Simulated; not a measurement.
# Calculated records

**ScB (built on the sites of a database entry of LaIn): relaxing the cell for a phonon run**

Symmetry: Pm-3m, No. 221, cubic system. The conventional cell has a = 2.903 Å, b = 2.903 Å, c = 2.903 Å, α = 90.00°, β = 90.00°, γ = 90.00°. Sc has 8 B at 2.51 Å nearest. B has 8 Sc at 2.51 Å nearest. Farther neighbours are not listed.

- method: DFT LDA, scalar-relativistic, plane waves, PAW
- program: unnamed code
- settings of one run: cutoff 420 eV, 12×12×12 k-mesh, Methfessel-Paxton occupations, smearing width 0.15 eV
- cost: 4 runs, 5 s in all on 8 threads of Intel Xeon Platinum 8488C (Sapphire Rapids), shared host (the runs of this entry)
- notes: The structure was built from a prototype and need not be the compound’s stable phase. The starting cell was built on a prototype and not taken from a measurement, so the phase need not exist.
- space group after relaxation (within 0.01 Å): Pm-3m
- lattice constant a: 2.903 Å
- lattice constant b: 2.903 Å
- lattice constant c: 2.903 Å
- volume per atom: 12.2 Å³

The forces vanish by symmetry and the pressure is 0.009 GPa, within the tolerances set. The cell now holds 12.23 Å³/atom. The relaxation keeps the symmetry of its start, so it says nothing on stability against lower symmetry.

[Hosts, paths, dates, database ids (printed as entryN), source tags and the programs' standing remarks are cut or masked in the printed files.]
